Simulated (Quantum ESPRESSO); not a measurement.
# Fe: spin spirals in supercells

Wanted: E(q) of Fe at simple fractions of a reciprocal vector.

Program: Quantum ESPRESSO 7.5. Level of theory: LDA; plane waves with GBRV 1.5 LDA potentials, no spin-orbit coupling, flat spiral in a supercell. Results are calculated unless marked as measured.

**1. Set-up**

The structure is cubic, space group Im-3m (No. 229). The conventional cell has a = 2.866 Å, b = 2.866 Å, c = 2.866 Å, α = 90.00°, β = 90.00°, γ = 90.00°. Nearest to Fe lie 8 Fe at 2.48 Å.

The lattice constants were typed from memory of published values and not checked against a source.

**2. Parallel moments, one cell**

Contents of pw.in:

```
&CONTROL
  calculation = 'scf'
  prefix = 'pwscf'
  outdir = './tmp'
  pseudo_dir = './pseudo'
  disk_io = 'nowf'
/
&SYSTEM
  ibrav = 0
  celldm(1) = 8
  nat = 1
  ntyp = 1
  ecutwfc = 34
  ecutrho = 238
  nbnd = 28
  occupations = 'smearing'
  smearing = 'fd'
  degauss = 0.00367493
  noncolin = .true.
  starting_magnetization(1) = 0.175
  angle1(1) = 90
  angle2(1) = 0
/
&ELECTRONS
  conv_thr = 1d-08
  electron_maxstep = 150
  mixing_beta = 0.3
/
ATOMIC_SPECIES
Fe     55.8450 fe_lda_v1.5.uspp.F.UPF
CELL_PARAMETERS alat
   0.0000000000000    0.0000000000000    0.6769943841472
   0.3384971920736   -0.3384971920736    0.3384971920736
   0.3384971920736    0.3384971920736    0.3384971920736
ATOMIC_POSITIONS crystal
Fe      0.0000000000    0.0000000000    0.0000000000
K_POINTS automatic
12 12 24 0 0 0
```

The run is started by

```bash
$ OMP_NUM_THREADS=1 mpirun -n 4 pw.x -nk 4 -in pw.in > pw.out
```

The log of the run:

```text
Program PWSCF v.7.5 starts

     Message from routine setup:
     using ibrav=0 with symmetry is DISCOURAGED, use correct ibrav instead

     K-points division:     npool     =       4
     Subspace diagonalization in iterative solution of the eigenvalue problem:

     G-vector sticks info
     --------------------
     sticks:   dense  smooth     PW     G-vecs:    dense   smooth      PW
     Sum         395     221     91                 4921     2123     555

     Using Slab Decomposition

     bravais-lattice index     =            0
     lattice parameter (alat)  =       8.0000  a.u.
     unit-cell volume          =      79.4319 (a.u.)^3
     number of atoms/cell      =            1
     number of atomic types    =            1
     number of electrons       =        16.00
     number of Kohn-Sham states=           28
     kinetic-energy cutoff     =      34.0000  Ry
     charge density cutoff     =     238.0000  Ry
     scf convergence threshold =      1.0E-08
     mixing beta               =       0.3000
     number of iterations used =            8  plain     mixing
     Exchange-correlation=  SLA  PZ   NOGX NOGC
                           (   1   1   0   0   0   0   0)
     Noncollinear calculation without spin-orbit

     celldm(1)=   8.000000  celldm(2)=   0.000000  celldm(3)=   0.000000
     celldm(4)=   0.000000  celldm(5)=   0.000000  celldm(6)=   0.000000

     crystal axes: (cart. coord. in units of alat)
               a(1) = (   0.000000   0.000000   0.676994 )
               a(2) = (   0.338497  -0.338497   0.338497 )
               a(3) = (   0.338497   0.338497   0.338497 )

     reciprocal axes: (cart. coord. in units 2 pi/alat)
               b(1) = ( -1.477117  0.000000  1.477117 )
               b(2) = (  1.477117 -1.477117  0.000000 )
               b(3) = (  1.477117  1.477117 -0.000000 )

     PseudoPot. # 1 for Fe read from file:
     fe_lda_v1.5.uspp.F.UPF
     Pseudo is Ultrasoft + core correction, Zval = 16.0
     Generated by new atomic code, or converted to UPF format
     Using radial grid of  861 points,  6 beta functions with:
                l(1) =   0
                l(2) =   0
                l(3) =   1
                l(4) =   1
                l(5) =   2
                l(6) =   2
     Q(r) pseudized with  8 coefficients,  rinner =    1.000   1.000   1.000
                                                       1.000   1.000

     atomic species   valence    mass     pseudopotential
     Fe               16.00    55.84500     Fe( 1.00)

     16 Sym. Ops., with inversion, found

   Cartesian axes

     site n.     atom                  positions (alat units)
         1        Fe     tau(   1) = (   0.0000000   0.0000000   0.0000000  )

     number of k points=   904  Fermi-Dirac smearing, width (Ry)=  0.0037

     Number of k-points >= 100: set verbosity='high' to print them.

     Dense  grid:     4921 G-vectors     FFT dimensions: (  27,  24,  24)

     Smooth grid:     2123 G-vectors     FFT dimensions: (  24,  18,  18)

     Check: negative core charge=   -0.000042
     Generating pointlists ...
     new r_m :   0.2418 (alat units)  1.9348 (a.u.) for type    1

     Initial potential from superposition of free atoms

     starting charge      15.0000, renormalised to      16.0000

 ==============================================================================
     atom number    1 relative position :    0.0000   0.0000   0.0000
     charge :    14.667867  (integrated on a sphere of radius 0.242)
     magnetization :          2.566877    0.000000    0.000000
     magnetization/charge:    0.175000    0.000000    0.000000
     polar coord.: r, theta, phi [deg] :     2.566877   90.000000    0.000000

 ==============================================================================
     Starting wfcs are   26 randomized atomic wfcs +    2 random wfcs

     Self-consistent Calculation

     iteration #  1     ecut=    34.00 Ry     beta= 0.30
     Davidson diagonalization with overlap
     ethr =  1.00E-02,  avg # of iterations =  4.9

     total energy              =    -249.81131094 Ry
     estimated scf accuracy    <       2.39053100 Ry

     total magnetization       =     1.95     0.00    -0.00 Bohr mag/cell
     absolute magnetization    =     1.95 Bohr mag/cell

     iteration #  2     ecut=    34.00 Ry     beta= 0.30
     Davidson diagonalization with overlap
     ethr =  1.00E-02,  avg # of iterations =  2.0

     total energy              =    -250.28984859 Ry
     estimated scf accuracy    <       0.04922380 Ry

     total magnetization       =     2.41    -0.00    -0.00 Bohr mag/cell
     absolute magnetization    =     2.44 Bohr mag/cell

     iteration #  3     ecut=    34.00 Ry     beta= 0.30
     Davidson diagonalization with overlap
     ethr =  3.08E-04,  avg # of iterations =  1.9

     total energy              =    -250.29915813 Ry
     estimated scf accuracy    <       0.00339597 Ry

     total magnetization       =     2.32     0.00    -0.00 Bohr mag/cell
     absolute magnetization    =     2.36 Bohr mag/cell

     [... further iterations left out ...]

     iteration #  7     ecut=    34.00 Ry     beta= 0.30
     Davidson diagonalization with overlap
     ethr =  2.27E-07,  avg # of iterations =  2.0

     total energy              =    -250.29971013 Ry
     estimated scf accuracy    <       0.00001878 Ry

     total magnetization       =     2.28    -0.00    -0.00 Bohr mag/cell
     absolute magnetization    =     2.35 Bohr mag/cell

     iteration #  8     ecut=    34.00 Ry     beta= 0.30
     Davidson diagonalization with overlap
     ethr =  1.17E-07,  avg # of iterations =  1.3

     total energy              =    -250.29971325 Ry
     estimated scf accuracy    <       0.00000001 Ry

     total magnetization       =     2.28    -0.00     0.00 Bohr mag/cell
     absolute magnetization    =     2.35 Bohr mag/cell

     iteration #  9     ecut=    34.00 Ry     beta= 0.30
     Davidson diagonalization with overlap
     ethr =  7.69E-11,  avg # of iterations =  3.0

     total energy              =    -250.29971328 Ry
     estimated scf accuracy    <       0.00000002 Ry

     total magnetization       =     2.28     0.00    -0.00 Bohr mag/cell
     absolute magnetization    =     2.35 Bohr mag/cell

     iteration # 10     ecut=    34.00 Ry     beta= 0.30
     Davidson diagonalization with overlap
     ethr =  7.69E-11,  avg # of iterations =  1.6

 ==============================================================================
     atom number    1 relative position :    0.0000   0.0000   0.0000
     charge :    14.430276  (integrated on a sphere of radius 0.242)
     magnetization :          2.300354    0.000000   -0.000000
     magnetization/charge:    0.159412    0.000000   -0.000000
     polar coord.: r, theta, phi [deg] :     2.300354   90.000000    0.000000

 ==============================================================================

     End of self-consistent calculation

     Number of k-points >= 100: set verbosity='high' to print the bands.

     the Fermi energy is    17.0466 ev

!    total energy              =    -250.29971331 Ry
     estimated scf accuracy    <          2.4E-10 Ry
     smearing contrib. (-TS)   =      -0.00059455 Ry
     internal energy E=F+TS    =    -250.29911876 Ry

     The total energy is F=E-TS. E is the sum of the following terms:
     one-electron contribution =    -116.90785398 Ry
     hartree contribution      =      67.42990345 Ry
     xc contribution           =     -28.80279832 Ry
     ewald contribution        =    -172.01836992 Ry

     total magnetization       =     2.28     0.00    -0.00 Bohr mag/cell
     absolute magnetization    =     2.35 Bohr mag/cell

     convergence has been achieved in  10 iterations

=------------------------------------------------------------------------------=
   JOB DONE.
=------------------------------------------------------------------------------=
```

Elapsed: 63 s, on 4 MPI ranks of Intel Xeon at 2.70GHz, shared host; peak memory 0.45 GiB.

Spin moment in the atom's sphere by atom:

```
atom  x (μB)  y (μB)  z (μB)  size
 Fe1    2.30    0.00    0.00  2.30
```

Read from the output:

```
smearing term TS       : 0.008089 eV
magnetization          : 2.281, 0, 0 μB
absolute magnetization : 2.352 μB
final state            : ferromagnetic
```

**3. One turn in 2 cells along the input cell's c**

Neighbouring cells are turned by 180° in the xy plane; the cell holds 2 atoms.

Contents of pw.in:

```
&CONTROL
  calculation = 'scf'
  prefix = 'pwscf'
  outdir = './tmp'
  pseudo_dir = './pseudo'
  disk_io = 'nowf'
/
&SYSTEM
  ibrav = 0
  celldm(1) = 8
  nat = 2
  ntyp = 2
  ecutwfc = 34
  ecutrho = 238
  nbnd = 46
  occupations = 'smearing'
  smearing = 'fd'
  degauss = 0.00367493
  noncolin = .true.
  starting_magnetization(1) = 0.175
  angle1(1) = 90
  angle2(1) = 0
  starting_magnetization(2) = 0.175
  angle1(2) = 90
  angle2(2) = 180
/
&ELECTRONS
  conv_thr = 2d-08
  electron_maxstep = 150
  mixing_beta = 0.3
/
ATOMIC_SPECIES
Fe1    55.8450 fe_lda_v1.5.uspp.F.UPF
Fe2    55.8450 fe_lda_v1.5.uspp.F.UPF
CELL_PARAMETERS alat
   0.0000000000000    0.0000000000000    0.6769943841472
   0.3384971920736   -0.3384971920736    0.3384971920736
   0.6769943841472    0.6769943841472    0.6769943841472
ATOMIC_POSITIONS crystal
Fe1     0.0000000000    0.0000000000    0.0000000000
Fe2     0.0000000000    0.0000000000    0.5000000000
K_POINTS automatic
12 12 12 0 0 0
```

The log of the run:

```text
     [... lines left out ...]
Program PWSCF v.7.5 starts
     [... lines left out ...]
     number of atoms/cell      =            2
     [... lines left out ...]
     number of electrons       =        32.00
     number of Kohn-Sham states=           46
     kinetic-energy cutoff     =      34.0000  Ry
     charge density cutoff     =     238.0000  Ry
     scf convergence threshold =      2.0E-08
     [... lines left out ...]
     Noncollinear calculation without spin-orbit
     [... lines left out ...]
      4 Sym. Ops., with inversion, found
     [... lines left out ...]
     number of k points=   476  Fermi-Dirac smearing, width (Ry)=  0.0037
     [... lines left out ...]
     iteration # 13     ecut=    34.00 Ry     beta= 0.30
     [... lines left out ...]
     atom number    1 relative position :    0.0000   0.0000   0.0000
     [... lines left out ...]
     magnetization :          2.035897   -0.000066   -0.000000
     [... lines left out ...]
     atom number    2 relative position :    0.3385   0.3385   0.3385
     [... lines left out ...]
     magnetization :         -2.035889   -0.000080   -0.000000
     [... lines left out ...]
     the Fermi energy is    17.3208 ev
!    total energy              =    -500.56768849 Ry
     estimated scf accuracy    <          8.8E-09 Ry
     smearing contrib. (-TS)   =      -0.00210770 Ry
     [... lines left out ...]
     total magnetization       =     0.00    -0.00    -0.00 Bohr mag/cell
     absolute magnetization    =     4.20 Bohr mag/cell
     convergence has been achieved in  13 iterations
```

Wall time 2.7 min (4 MPI ranks); peak memory 0.65 GiB; 11 min of CPU time.

Spin moment in the atom's sphere by atom:

```csv
atom,x (μB),y (μB),z (μB),size
Fe1,2.04,0.00,0.00,2.04
Fe2,-2.04,0.00,0.00,2.04
```

Numbers from this step:

| Quantity | Value |
| --- | --- |
| smearing term TS | 0.02868 eV |
| magnetization | 0, 0, 0 μB |
| absolute magnetization | 4.196 μB |
| final state | antiferromagnetic |

**4. One turn in 3 cells along the input cell's c**

Neighbouring cells are turned by 120° in the xy plane; the cell holds 3 atoms.

Contents of pw.in:

```
&CONTROL
  calculation = 'scf'
  prefix = 'pwscf'
  outdir = './tmp'
  pseudo_dir = './pseudo'
  disk_io = 'nowf'
/
&SYSTEM
  ibrav = 0
  celldm(1) = 8
  nat = 3
  ntyp = 3
  ecutwfc = 34
  ecutrho = 238
  nbnd = 64
  occupations = 'smearing'
  smearing = 'fd'
  degauss = 0.00367493
  noncolin = .true.
  starting_magnetization(1) = 0.175
  angle1(1) = 90
  angle2(1) = 0
  starting_magnetization(2) = 0.175
  angle1(2) = 90
  angle2(2) = 120
  starting_magnetization(3) = 0.175
  angle1(3) = 90
  angle2(3) = -120
/
&ELECTRONS
  conv_thr = 3d-08
  electron_maxstep = 150
  mixing_beta = 0.3
/
ATOMIC_SPECIES
Fe1    55.8450 fe_lda_v1.5.uspp.F.UPF
Fe2    55.8450 fe_lda_v1.5.uspp.F.UPF
Fe3    55.8450 fe_lda_v1.5.uspp.F.UPF
CELL_PARAMETERS alat
   0.0000000000000    0.0000000000000    0.6769943841472
   0.3384971920736   -0.3384971920736    0.3384971920736
   1.0154915762208    1.0154915762208    1.0154915762208
ATOMIC_POSITIONS crystal
Fe1     0.0000000000    0.0000000000    0.0000000000
Fe2     0.0000000000    0.0000000000    0.3333333333
Fe3     0.0000000000    0.0000000000    0.6666666667
K_POINTS automatic
12 12 8 0 0 0
```

The log of the run:

```text
     [... lines left out ...]
Program PWSCF v.7.5 starts
     [... lines left out ...]
     number of atoms/cell      =            3
     [... lines left out ...]
     number of electrons       =        48.00
     number of Kohn-Sham states=           64
     kinetic-energy cutoff     =      34.0000  Ry
     charge density cutoff     =     238.0000  Ry
     scf convergence threshold =      3.0E-08
     [... lines left out ...]
     Noncollinear calculation without spin-orbit
     [... lines left out ...]
      2 Sym. Ops. (no inversion) found
     [... lines left out ...]
     number of k points=   588  Fermi-Dirac smearing, width (Ry)=  0.0037
     [... lines left out ...]
     iteration # 14     ecut=    34.00 Ry     beta= 0.30
     [... lines left out ...]
     atom number    1 relative position :    0.0000   0.0000   0.0000
     [... lines left out ...]
     magnetization :          2.155471   -0.000084    0.000000
     [... lines left out ...]
     atom number    2 relative position :    0.3385   0.3385   0.3385
     [... lines left out ...]
     magnetization :         -1.077835    1.866687    0.000000
     [... lines left out ...]
     atom number    3 relative position :    0.6770   0.6770   0.6770
     [... lines left out ...]
     magnetization :         -1.077636   -1.866484    0.000000
     [... lines left out ...]
     the Fermi energy is    17.3272 ev
!    total energy              =    -750.86966764 Ry
     estimated scf accuracy    <          6.3E-09 Ry
     smearing contrib. (-TS)   =      -0.00234192 Ry
     [... lines left out ...]
     total magnetization       =     0.00     0.00     0.00 Bohr mag/cell
     absolute magnetization    =     6.69 Bohr mag/cell
     convergence has been achieved in  14 iterations
```

Elapsed: 7.4 min, on 4 MPI ranks; peak memory 1.3 GiB.

Spin moment in the atom's sphere by atom:

```csv
atom,x (μB),y (μB),z (μB),size
Fe1,2.16,0.00,0.00,2.16
Fe2,-1.08,1.87,0.00,2.16
Fe3,-1.08,-1.87,0.00,2.16
```

Read from the output:

```
smearing term TS       : 0.03186 eV
magnetization          : 0, 0, 0 μB
absolute magnetization : 6.693 μB
final state            : non-collinear
```

(Part 1 of 2 ends here.)

[Logs and program files are shortened in this print: banners, set-up blocks, solver, clock and traceback lines can be left out without a mark of their own.]

[Logs are printed without paths, hosts, clocks, repeated set-up lines and the standing remarks that a program may print on its own settings, such as how far it seeks lower states.]

[Hosts, paths, dates, database ids (printed as entryN), source tags and the programs' standing remarks are cut or masked in the printed files.]

[Where a cell is said to come from a database of computed structures, the database is the Materials Project.]
